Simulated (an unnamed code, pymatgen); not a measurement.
**Li2CaO2, a series: Ca on site 1 exchanged with Li on site 3**

```cif
data_sample
_cell_length_a 3.35956
_cell_length_b 3.35956
_cell_length_c 5.47281
_cell_angle_alpha 90.0000
_cell_angle_beta 90.0000
_cell_angle_gamma 120.0000
_space_group_name_H-M_alt 'P-3m1'
_space_group_IT_number 164
loop_
_space_group_symop_operation_xyz
  'x,y,z'
  '-x,-y,-z'
  '-y,x-y,z'
  'y,-x+y,-z'
  '-x+y,-x,z'
  'x-y,x,-z'
  'y,x,-z'
  '-y,-x,z'
  'x-y,-y,-z'
  '-x+y,y,z'
  '-x,-x+y,-z'
  'x,x-y,z'
loop_
_atom_site_label
_atom_site_type_symbol
_atom_site_fract_x
_atom_site_fract_y
_atom_site_fract_z
_atom_site_occupancy
  Ca1 Ca 0.000000 0.000000 0.000000 1
  O1 O 0.666667 0.333333 0.25624 1
  Li1 Li 0.666667 0.333333 0.61620 1
```

A made-up structure: cell and coordinates come from a PBE relaxation of a made-up starting structure.

Calculated pattern (pymatgen): kinematic powder X-ray diffraction, neutral independent atoms without anomalous dispersion, Lorentz-polarisation factor of an unpolarised beam without monochromator, isotropic B of 0.57 Å² (Ca), 0.76 Å² (O) and 0.86 Å² (Li). In this Laue class inequivalent planes fall at the same angle; a line is named by one strong member, which may differ between radiations.

Radiation: X-rays of λ = 0.2066 Å; lines of intensity 0.1 or more. Sites are counted in the order of the table. The series: Ca on site 1 exchanged with Li on site 3. At x = 0.4 the mixed sites hold 0.6 Ca, 0.4 Li (multiplicity 1); 0.8 Li, 0.2 Ca (multiplicity 2), and the other members scale with x.

The cell is held, so positions stay and only intensities move (strongest line of each pattern = 100).

```
2θ (°)  hkl  x = 0   0.02   0.08    0.4
  2.16  001   46.3   43.8   36.2    3.6
  4.07  100   10.7    9.8    7.2    0.2
  4.33  002    0.7    0.6    0.4    0.1
  4.61  101  100.0  100.0  100.0  100.0
  5.94  102   57.2   57.1   57.1   61.5
  6.49  003    5.8    5.9    6.1    7.7
  7.05  110   33.4   34.1   36.7   56.4
  7.38  111    9.3    8.8    7.3    0.8
  7.67  013   18.0   18.1   18.7   26.7
  8.14  200    1.6    1.5    1.2   <0.1
  8.28  112    1.6    1.5    1.2    0.1
  8.43  021   13.2   13.2   13.2   13.4
  8.66  004    2.7    2.6    2.4    1.1
  9.22  022   11.5   11.5   11.5   12.3
  9.57  104    4.1    4.2    4.2    4.6
  9.59  113    8.6    8.7    9.1   11.3
```

Among lines that reach an intensity of 2 and stay in both lists, at x = 0.4 110 rises most in proportion (33.4 to 56.4) and 100 falls most (10.7 to 0.2). Each list is scaled to its own strongest line, so a change of that line moves all others; ratios of lines are what counts.

The contrast between Ca and Li is 17 electrons for X-rays and 6.60 fm for neutrons (4.7 and -1.9 fm).

**Question.** A further sample has I(110) = 45.64 and I(100) = 1.41. What is x?

The ratio I(110)/I(100) runs 3.111 at 0, 3.487 at 0.02, 5.126 at 0.08, 281.900 at 0.4. The sample's 32.369 interpolates to 0.227 on a logarithmic scale of the ratio; the value used was 0.25, and the gap shows how far the curve bends between the points.

The same ends with neutrons of λ = 1.1545 Å (isotropic B of 1.33 Å² (Ca), 2.27 Å² (O) and 2.67 Å² (Li)), 2θ from 2° to 55°, the lines of either list (24 at most); a dash means under 0.1:

```csv
2θ (°),hkl,x = 0,0.4
12.11,001,26.3,4.4
22.89,100,0.3,5.5
24.36,002,6.0,14.9
25.97,101,100.0,100.0
33.67,012,45.8,31.7
36.89,003,0.8,0.6
40.20,110,18.4,25.5
42.13,111,10.6,1.7
43.86,013,14.8,22.0
46.76,200,0.1,0.9
47.56,112,6.2,16.3
48.48,021,21.6,21.1
49.91,004,8.3,6.0
53.41,202,14.5,9.9
```

Wall times in the study that this comes from, which may hold more runs than are used here (Li2CaO2), all on 4 threads of Arm Neoverse V2, shared host:

| program | run | level | atoms | k-mesh | cutoff | runs | wall time |
| --- | --- | --- | --- | --- | --- | --- | --- |
| pymatgen | X-ray powder pattern | – | – | – | – | 4 | 1.1 to 1.2 s each |
| pymatgen | neutron powder pattern | – | – | – | – | 1 | 1.1 s |
| unnamed code | cell relaxation | PBE | 5 | 9×9×5 | 420 eV | 1 | 5 s |

[Logs are printed without paths, hosts, clocks, repeated set-up lines and the standing remarks that a program may print on its own settings, such as how far it seeks lower states.]

[A formula made up here can match a known compound.]
